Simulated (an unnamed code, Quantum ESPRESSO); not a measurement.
# The work function of K(110), 5 layers, level by level, part 2 of 4

Wanted: work functions and the surface dipole of K(110), 5 layers at several levels, with their cost.

Quantum ESPRESSO 7.5; plane-wave DFT, PBE, GBRV ultrasoft pseudopotentials; geometry and cross-check by the unnamed code with PAW datasets.

So far. Step 2 (Relaxation with the unnamed code):  Held were the atoms numbered 3; the forces quoted are those on the free ones.

## Step 3: Ground state

The work function is the vacuum level less the Fermi level, so the run needs a vacuum wide enough for a flat potential.

Level of this step: plane-wave DFT, PBE, GBRV ultrasoft pseudopotentials (Quantum ESPRESSO 7.5).

scf.in

```
&control
  prefix = 'scf'
  outdir = './out'
  pseudo_dir = './pseudo'
  calculation = 'scf'
  tprnfor = .true.
/
&system
  ibrav = 0
  nat = 5
  ntyp = 1
  ecutwfc = 40
  ecutrho = 200
  occupations = 'smearing'
  smearing = 'mv'
  degauss = 0.02
/
&electrons
  conv_thr = 1e-07
  mixing_beta = 0.4
  electron_maxstep = 120
  mixing_mode = 'local-TF'
/
ATOMIC_SPECIES
  K   39.0983  k_pbe_v1.4.uspp.F.UPF
CELL_PARAMETERS angstrom
  3.69816846560000 -2.61500000000000 0.00000000000000
  3.69816846560000 2.61500000000000 0.00000000000000
  0.00000000000000 0.00000000000000 30.79267386240000
ATOMIC_POSITIONS crystal
  K   0.000000000000 0.000000000000 0.259802056700
  K   0.500000000000 0.500000000000 0.379901028300
  K   0.000000000000 0.000000000000 0.500000000000
  K   0.500000000000 0.500000000000 0.620098971700
  K   0.000000000000 0.000000000000 0.740197943300
K_POINTS automatic
  6 6 1 0 0 0
```

The run is started by

```sh
$ OMP_NUM_THREADS=1 mpirun -n 4 pw.x -nk 2 -in scf.in > scf.out
```

The program printed:

```text
Program PWSCF v.7.5 starts
[citation notice left out]

     Parallel version (MPI & OpenMP), running on       4 processor cores
     Number of MPI processes:                 4
     Threads/MPI process:                     1

     MPI processes distributed on     1 nodes
[...]
Current dimensions of program PWSCF are:
     Max number of different atomic species (ntypx) = 10
     Max number of k-points (npk) =  40000
     Max angular momentum in pseudopotentials (lmaxx) =  4
     Message from routine setup:
     using ibrav=0 with symmetry is DISCOURAGED, use correct ibrav instead

     K-points division:     npool     =       2
     R & G space division:  proc/nbgrp/npool/nimage =       2
     Subspace diagonalization in iterative solution of the eigenvalue problem:
     a serial algorithm will be used

     Parallelization info
     --------------------
     sticks:   dense  smooth     PW     G-vecs:    dense   smooth      PW
     Min         552     437    130                95986    68597   10986
     Max         553     438    131                96003    68616   11001
     Sum        1105     875    261               191989   137213   21987

     Using Slab Decomposition

     bravais-lattice index     =            0
     lattice parameter (alat)  =       8.5592  a.u.
     unit-cell volume          =    4019.1330 (a.u.)^3
     number of atoms/cell      =            5
     number of atomic types    =            1
     number of electrons       =        45.00
     number of Kohn-Sham states=           28
     kinetic-energy cutoff     =      40.0000  Ry
     charge density cutoff     =     200.0000  Ry
     scf convergence threshold =      1.0E-07
     mixing beta               =       0.4000
     number of iterations used =            8  local-TF  mixing
     Exchange-correlation=  SLA  PW   PBX  PBC
                           (   1   4   3   4   0   0   0)

     celldm(1)=   8.559161  celldm(2)=   0.000000  celldm(3)=   0.000000
     celldm(4)=   0.000000  celldm(5)=   0.000000  celldm(6)=   0.000000

     crystal axes: (cart. coord. in units of alat)
               a(1) = (   0.816497  -0.577350   0.000000 )
               a(2) = (   0.816497   0.577350   0.000000 )
               a(3) = (   0.000000   0.000000   6.798531 )

     reciprocal axes: (cart. coord. in units 2 pi/alat)
               b(1) = (  0.612372 -0.866025  0.000000 )
               b(2) = (  0.612372  0.866025 -0.000000 )
               b(3) = ( -0.000000  0.000000  0.147091 )

     PseudoPot. # 1 for K  read from file:
     ./pseudo/k_pbe_v1.4.uspp.F.UPF
     Pseudo is Ultrasoft + core correction, Zval =  9.0
     Generated by new atomic code, or converted to UPF format
     Using radial grid of  841 points,  6 beta functions with:
                l(1) =   0
                l(2) =   0
                l(3) =   1
                l(4) =   1
                l(5) =   2
                l(6) =   2
     Q(r) pseudized with  6 coefficients,  rinner =    1.500   1.500   1.500
                                                       1.500   1.500

     atomic species   valence    mass     pseudopotential
     K                 9.00    39.09830     K ( 1.00)

      8 Sym. Ops., with inversion, found

   Cartesian axes

     site n.     atom                  positions (alat units)
         1        K      tau(   1) = (   0.0000000   0.0000000   1.7662723  )
         2        K      tau(   2) = (   0.8164966   0.0000000   2.5827689  )
         3        K      tau(   3) = (   0.0000000   0.0000000   3.3992655  )
         4        K      tau(   4) = (   0.8164966   0.0000000   4.2157621  )
         5        K      tau(   5) = (   0.0000000   0.0000000   5.0322587  )

     number of k points=    13  Marzari-Vanderbilt smearing, width (Ry)=  0.0200
                       cart. coord. in units 2pi/alat
        k(    1) = (   0.0000000   0.0000000   0.0000000), wk =   0.0555556
        k(    2) = (   0.1020621   0.1443376   0.0000000), wk =   0.2222222
        k(    3) = (   0.2041241   0.2886751   0.0000000), wk =   0.2222222
        k(    4) = (  -0.3061862  -0.4330127   0.0000000), wk =   0.1111111
        k(    5) = (   0.2041241   0.0000000   0.0000000), wk =   0.1111111
        k(    6) = (   0.3061862   0.1443376   0.0000000), wk =   0.2222222
        k(    7) = (  -0.2041241  -0.5773503   0.0000000), wk =   0.2222222
        k(    8) = (  -0.1020621  -0.4330127   0.0000000), wk =   0.2222222
        k(    9) = (   0.0000000  -0.2886751   0.0000000), wk =   0.1111111
        k(   10) = (   0.4082483   0.0000000   0.0000000), wk =   0.1111111
[...]
k(   13) = (  -0.6123724   0.0000000   0.0000000), wk =   0.0555556

     Dense  grid:   191989 G-vectors     FFT dimensions: (  40,  40, 270)

     Smooth grid:   137213 G-vectors     FFT dimensions: (  36,  36, 240)

     Initial potential from superposition of free atoms

     starting charge      42.4829, renormalised to      45.0000

     negative rho (up, down):  1.661E-04 0.000E+00
     Starting wfcs are   40 randomized atomic wfcs

     Self-consistent Calculation

     iteration #  1     ecut=    40.00 Ry     beta= 0.40
     Davidson diagonalization with overlap
     ethr =  1.00E-02,  avg # of iterations =  5.1

     negative rho (up, down):  5.090E-03 0.000E+00

     total energy              =    -285.17935151 Ry
     estimated scf accuracy    <       0.97298831 Ry

     iteration #  2     ecut=    40.00 Ry     beta= 0.40
[...]
negative rho (up, down):  4.536E-02 0.000E+00

[...]
total energy              =    -284.69083023 Ry
     estimated scf accuracy    <       0.66800741 Ry

     iteration #  3     ecut=    40.00 Ry     beta= 0.40
[...]
negative rho (up, down):  7.003E-02 0.000E+00

[...]
total energy              =    -285.49310770 Ry
     estimated scf accuracy    <       0.19668447 Ry

     iteration #  4     ecut=    40.00 Ry     beta= 0.40
[...]
negative rho (up, down):  6.296E-02 0.000E+00

[...]
total energy              =    -285.22867950 Ry
     estimated scf accuracy    <       1.98051738 Ry

     iteration #  5     ecut=    40.00 Ry     beta= 0.40
[...]
estimated scf accuracy    <       0.72750718 Ry

     iteration #  7     ecut=    40.00 Ry     beta= 0.40
[...]
negative rho (up, down):  6.534E-02 0.000E+00

[...]
total energy              =    -284.92159356 Ry
     estimated scf accuracy    <       0.07772002 Ry

     iteration #  8     ecut=    40.00 Ry     beta= 0.40
[...]
negative rho (up, down):  6.665E-02 0.000E+00

[...]
total energy              =    -284.92307327 Ry
     estimated scf accuracy    <       0.06777857 Ry

     iteration #  9     ecut=    40.00 Ry     beta= 0.40
[...]
negative rho (up, down):  5.869E-02 0.000E+00

[...]
total energy              =    -284.93074998 Ry
     estimated scf accuracy    <       0.06862498 Ry

     iteration # 10     ecut=    40.00 Ry     beta= 0.40
[...]
negative rho (up, down):  4.443E-02 0.000E+00

[...]
total energy              =    -284.91367603 Ry
     estimated scf accuracy    <       0.04577001 Ry

     iteration # 11     ecut=    40.00 Ry     beta= 0.40
[...]
negative rho (up, down):  3.144E-02 0.000E+00

[...]
total energy              =    -284.91560901 Ry
     estimated scf accuracy    <       0.01001690 Ry

     iteration # 12     ecut=    40.00 Ry     beta= 0.40
[...]
negative rho (up, down):  5.071E-02 0.000E+00

[...]
total energy              =    -284.92722554 Ry
     estimated scf accuracy    <       0.00442420 Ry

     iteration # 13     ecut=    40.00 Ry     beta= 0.40
[...]
c_bands:  1 eigenvalues not converged
[...]
negative rho (up, down):  4.093E-02 0.000E+00

[...]
total energy              =    -284.92201101 Ry
     estimated scf accuracy    <       0.02732594 Ry

     iteration # 14     ecut=    40.00 Ry     beta= 0.40
[...]
negative rho (up, down):  1.008E-02 0.000E+00

[...]
total energy              =    -284.91743566 Ry
     estimated scf accuracy    <       0.00826603 Ry

[...]
iteration # 21     ecut=    40.00 Ry     beta= 0.40
[...]
c_bands:  1 eigenvalues not converged
[...]
negative rho (up, down):  9.525E-04 0.000E+00

[...]
total energy              =    -284.91986603 Ry
     estimated scf accuracy    <       0.00005916 Ry

     iteration # 22     ecut=    40.00 Ry     beta= 0.40
[...]
c_bands:  1 eigenvalues not converged
[...]
negative rho (up, down):  3.613E-04 0.000E+00

[...]
total energy              =    -284.91986352 Ry
     estimated scf accuracy    <       0.00000754 Ry

     iteration # 23     ecut=    40.00 Ry     beta= 0.40
[...]
negative rho (up, down):  8.028E-05 0.000E+00

[...]
total energy              =    -284.91986287 Ry
     estimated scf accuracy    <       0.00000381 Ry

     iteration # 24     ecut=    40.00 Ry     beta= 0.40
[...]
negative rho (up, down):  5.671E-06 0.000E+00

[...]
total energy              =    -284.91986298 Ry
     estimated scf accuracy    <       0.00000047 Ry

     iteration # 25     ecut=    40.00 Ry     beta= 0.40
[...]
negative rho (up, down):  2.385E-06 0.000E+00

[...]
total energy              =    -284.91986297 Ry
     estimated scf accuracy    <       0.00000011 Ry

     iteration # 26     ecut=    40.00 Ry     beta= 0.40
[...]
negative rho (up, down):  5.089E-06 0.000E+00

[...]
total energy              =    -284.91986297 Ry
     estimated scf accuracy    <       0.00000031 Ry

     iteration # 27     ecut=    40.00 Ry     beta= 0.40
[...]
negative rho (up, down):  8.440E-06 0.000E+00

[...]
total energy              =    -284.91986310 Ry
     estimated scf accuracy    <       0.00000014 Ry

     iteration # 28     ecut=    40.00 Ry     beta= 0.40
[...]
negative rho (up, down):  1.022E-05 0.000E+00

[...]
End of self-consistent calculation

          k = 0.0000 0.0000 0.0000 ( 17187 PWs)   bands (ev):

   -32.0751 -32.0751 -31.8738 -31.8736 -31.8568 -15.5671 -15.5669 -15.5164
   -15.5164 -15.5112 -15.5112 -15.3691 -15.3486 -15.3339 -15.3301 -15.3176
   -15.3174 -15.3153 -15.3094 -15.3002  -1.8596  -1.6057  -1.1673  -0.5840
     0.0905   0.9006   1.3954   2.0418

          k = 0.1021 0.1443 0.0000 ( 17195 PWs)   bands (ev):

   -32.0745 -32.0745 -31.8732 -31.8730 -31.8563 -15.5655 -15.5654 -15.5276
   -15.5276 -15.5140 -15.5140 -15.3657 -15.3509 -15.3409 -15.3402 -15.3234
   -15.3225 -15.3165 -15.3146 -15.3044  -1.5981  -1.3485  -0.9160  -0.3389
     0.3288   1.0547   1.5972   2.2043

          k = 0.2041 0.2887 0.0000 ( 17193 PWs)   bands (ev):

   -32.0733 -32.0733 -31.8719 -31.8719 -31.8552 -15.5622 -15.5620 -15.5545
   -15.5543 -15.5152 -15.5151 -15.3713 -15.3653 -15.3608 -15.3497 -15.3324
   -15.3283 -15.3246 -15.3152 -15.3056  -0.8492  -0.6143  -0.2033   0.3501
     0.9890   1.5080   1.6006   1.7859

          k =-0.3062-0.4330 0.0000 ( 17186 PWs)   bands (ev):

   -32.0727 -32.0727 -31.8713 -31.8713 -31.8546 -15.5679 -15.5677 -15.5604
   -15.5603 -15.5156 -15.5155 -15.3828 -15.3777 -15.3714 -15.3430 -15.3352
   -15.3333 -15.3253 -15.3159 -15.3055   0.2793   0.2918   0.4639   0.5128
     0.7645   0.9688   1.3386   1.4040

          k = 0.2041 0.0000 0.0000 ( 17182 PWs)   bands (ev):

   -32.0740 -32.0740 -31.8727 -31.8726 -31.8558 -15.5645 -15.5644 -15.5273
   -15.5273 -15.5230 -15.5230 -15.3652 -15.3469 -15.3407 -15.3369 -15.3339
   -15.3338 -15.3157 -15.3157 -15.3140  -1.5120  -1.2632  -0.8330  -0.2600
     0.4027   1.0989   1.6662   2.2752

          k = 0.3062 0.1443 0.0000 ( 17158 PWs)   bands (ev):

   -32.0729 -32.0729 -31.8716 -31.8715 -31.8547 -15.5614 -15.5614 -15.5516
   -15.5516 -15.5237 -15.5237 -15.3660 -15.3618 -15.3541 -15.3537 -15.3379
   -15.3350 -15.3311 -15.3154 -15.3146  -0.9289  -0.6904  -0.2765   0.2761
     0.9115   1.4423   1.9473   2.2663

[...]
the Fermi energy is     0.2820 ev

!    total energy              =    -284.91986316 Ry
     estimated scf accuracy    <       0.00000002 Ry
     smearing contrib. (-TS)   =      -0.00329643 Ry
     internal energy E=F+TS    =    -284.91656673 Ry

     The total energy is F=E-TS. E is the sum of the following terms:
     one-electron contribution =    -785.40113089 Ry
     hartree contribution      =     391.88163816 Ry
     xc contribution           =     -44.81232962 Ry
     ewald contribution        =     153.41525562 Ry

     convergence has been achieved in  28 iterations

     negative rho (up, down):  1.022E-05 0.000E+00

     Forces acting on atoms (cartesian axes, Ry/au):

     atom    1 type  1   force =     0.00000000    0.00000000   -0.00016040
     atom    2 type  1   force =     0.00000000    0.00000000   -0.00024586
     atom    3 type  1   force =     0.00000000    0.00000000    0.00000000
     atom    4 type  1   force =     0.00000000    0.00000000    0.00024586
     atom    5 type  1   force =     0.00000000    0.00000000    0.00016040

     Total force =     0.000415     Total SCF correction =     0.000020

[...]
=------------------------------------------------------------------------------=
   JOB DONE.
=------------------------------------------------------------------------------=
```

This step gave:

| Quantity | Value |
| --- | --- |
| free energy | -3876.5322 eV |
| Fermi energy | 0.282 eV |

The run needed 28 iterations to bring the estimated error under 1e-07 Ry; the largest force on any atom, held or free, is 0.01 eV/Å.

## Step 4: Potential by pp.x

The vacuum level is read from the electrostatic potential (plot_num = 11), averaged over planes.

pot.in

```
&inputpp
  prefix = 'scf'
  outdir = './out'
  filplot = 'pot.dat'
  plot_num = 11
/
```

The run is started by

```sh
$ OMP_NUM_THREADS=1 mpirun -n 4 pp.x -in pot.in > pot.out
```

The program printed:

```text
[banner, memory and clock lines left out]
Program POST-PROC v.7.5 starts

          URL

     ./out/scf.save/

     IMPORTANT: XC functional enforced from input :
     Exchange-correlation= PBE
                           (   1   4   3   4   0   0   0)
     Any further DFT definition will be discarded
     Please, verify this is what you really want

     negative rho (up, down):  1.022E-05 0.000E+00

     Calling punch_plot, plot_num =  11
     Writing data to file  pot.dat
     Message from routine chdens:
     namelist plot not found or invalid, exiting
```

Read from the output:

```
work function of the upper face                                       : 2.352 eV
slope of the potential above                                          : 0.005176 eV/Å
upper vacuum line continued to the top atoms, over the Fermi level    : 2.324 eV
work function of the lower face                                       : 2.353 eV
slope of the potential below                                          : -0.003698 eV/Å
lower vacuum line continued to the bottom atoms, over the Fermi level : 2.332 eV
```

Electrostatic potential energy of an electron; zero at the Fermi level. The potential energy, planar mean by z:

```tsv
z (Å)	potential energy, planar mean (eV)
0	2.36
1	2.36
2	2.35
3	2.35
4	2.33
5	2.24
6	1.82
7	0.173
8	-7.90
9	0.549
10	1.74
11	-1.15
12	-5.71
13	1.32
14	1.47
15	-4.50
16	-1.98
17	1.70
18	0.831
19	-7.55
20	0.115
21	1.79
22	-0.410
23	-6.87
24	0.749
25	1.96
26	2.27
27	2.34
28	2.35
29	2.35
30	2.36
```

Electrostatic potential energy in the ca plane at fractional y = 0.000, with atoms of K within 0.2 Å of it. With pseudopotentials it is smooth inside the atoms' cores, unlike the true potential.

Values in eV, 7 rows by 16 columns, each cell a mean:
```
  2   2  -2 -36 -24   0   2   2   2   0 -22 -38  -4   1   2   2
  2   2   0  -6  -3   1   2   2   2   1  -3  -6   0   2   2   2
  2   2   2   1   1   2   2   2   2   2   1   0   1   2   2   2
  2   2   2   1   2   2   2   1   2   2   2   1   2   2   2   2
  2   2   1   0   0   2   2   2   2   2   0  -1   1   2   2   2
  2   2   0 -14  -8   1   2   2   2   1  -7 -15  -1   2   2   2
  2   2  -3 -42 -29   0   2   2   2   0 -27 -43  -5   1   2   2
```
Columns run along c (16.0 Å, from fractional 0.38 to 0.90 of the cell; values clipped at the 3rd and 97th percentile), rows up along a (4.5 Å). Atoms in or near the plane, at fractional coordinates: K at (0.50, 0.00), K at (0.74, 0.00).

A straight line through the vacuum has a slope of 5 meV/Å; the tail of the density may enter that fit.

## Step 5: Planar and running averages

A running mean over one period damps the atomic wiggles and leaves the mean of this pseudopotential's potential.

avg.in

```
1
pot.dat
1.0
333
3
6.9885255627
```

The run is started by

```sh
$ OMP_NUM_THREADS=1 average.x < avg.in > avg.out
```

The program printed:

```text
[banner, memory and clock lines left out]
Program AVERAGE v.7.5 starts

          URL

     Reading header from file  pot.dat
     Reading data from file  pot.dat
     Output written to file avg.dat

[...]
```

Numbers from this step:

```
average.x's running mean inside the slab, on the run's own zero                  : -0.9570 eV
mean potential by an exact Fourier window inside the slab, on the run's own zero : -0.9570 eV
```

Electrostatic potential energy of an electron; zero at the Fermi level; window 3.6982 Å. The potential energy by z:

```tsv
z (Å)	planar mean (eV)	running mean (eV)
0	2.36	2.36
1	2.36	2.35
2	2.35	2.35
3	2.35	2.34
4	2.33	2.28
5	2.24	2.04
6	1.82	0.808
7	0.179	-1.22
8	-7.89	-1.45
9	0.546	-1.32
10	1.75	-1.10
11	-1.11	-1.31
12	-5.71	-1.32
13	1.31	-1.21
14	1.47	-1.17
15	-4.50	-1.30
16	-1.95	-1.30
17	1.70	-1.10
18	0.830	-1.26
19	-7.57	-1.33
20	0.122	-1.29
21	1.79	-1.09
22	-0.407	-1.36
23	-6.89	-1.45
24	0.751	-1.02
25	1.96	1.28
26	2.27	2.12
27	2.34	2.30
28	2.35	2.34
29	2.35	2.35
30	2.36	2.35
```

Where the running mean is not flat inside, average.x's window, rounded to the grid, doesn't match the period exactly.

## Step 6: Density by pp.x

plot_num = 0 writes the valence density.

rho.in

```
&inputpp
  prefix = 'scf'
  outdir = './out'
  filplot = 'rho.dat'
  plot_num = 0
/
```

The run is started by

```sh
$ OMP_NUM_THREADS=1 mpirun -n 4 pp.x -in rho.in > rho.out
```

The program printed:

```text
[banner, memory and clock lines left out]
Program POST-PROC v.7.5 starts

          URL

     ./out/scf.save/

     IMPORTANT: XC functional enforced from input :
     Exchange-correlation= PBE
                           (   1   4   3   4   0   0   0)
     Any further DFT definition will be discarded
     Please, verify this is what you really want

     negative rho (up, down):  1.022E-05 0.000E+00

     Calling punch_plot, plot_num =   0
     Writing data to file  rho.dat
     Message from routine chdens:
     namelist plot not found or invalid, exiting
```

This step gave:

- electrons by integration: 45.00 e

Mean over planes. Valence density, planar mean against z:

```tsv
z (Å)	valence density, planar mean (e/Å³)
2	1.3e-5
3	6.9e-5
4	3.5e-4
5	0.00155
6	0.00553
7	0.0412
8	0.351
9	0.0449
10	0.0172
11	0.124
12	0.312
13	0.0226
14	0.0202
15	0.275
16	0.169
17	0.0177
18	0.0341
19	0.347
20	0.0597
21	0.0173
22	0.0889
23	0.335
24	0.0214
25	0.00433
26	0.00115
27	2.5e-4
28	4.9e-5
29	9.1e-6
```

Valence density in the ca plane at fractional y = 0.000, with atoms of K within 0.2 Å of it. It is the smooth field of the valence electrons, not physical close to the nuclei.

Ten steps, logarithmic in the rise over the least value, from '0' (0.0 e/Å³) to '9' (3.3 e/Å³), each cell a mean:
```
00000114799984210000000000136999852000000000
00000013588863100000000000125788641000000000
00000011345531100000000000112455321000000000
00000001122211000000000000011122110000000000
00000000011100000000000000001111000000000000
10000000000000000000100000000100000000000000
00000000000000000000000000000110000000000000
00000000111110000000000000001111100000000000
00000011233321100000000000012333210000000000
00000012467752100000000000124677531000000000
00000014799974110000000000136999852000000000
00000124899985210000000001137999962000000000
```
Columns run along c (16.0 Å, from fractional 0.38 to 0.90 of the cell), rows up along a (4.5 Å). Atoms in or near the plane, at fractional coordinates: K at (0.50, 0.00), K at (0.74, 0.00).

The density integrates to 45.000 electrons, as the 45 of the input ask.

[end of part 2 of 4]

[Logs are printed without paths, hosts, clocks, repeated set-up lines and the standing remarks that a program may print on its own settings, such as how far it seeks lower states.]

[Hosts, paths, dates, database ids (printed as entryN), source tags and the programs' standing remarks are cut or masked in the printed files.]

[Maps of the electrostatic potential energy from the unnamed code leave out the sawtooth potential of an applied field or a dipole correction, so their vacuum need not be flat; planar profiles and work functions include it.]
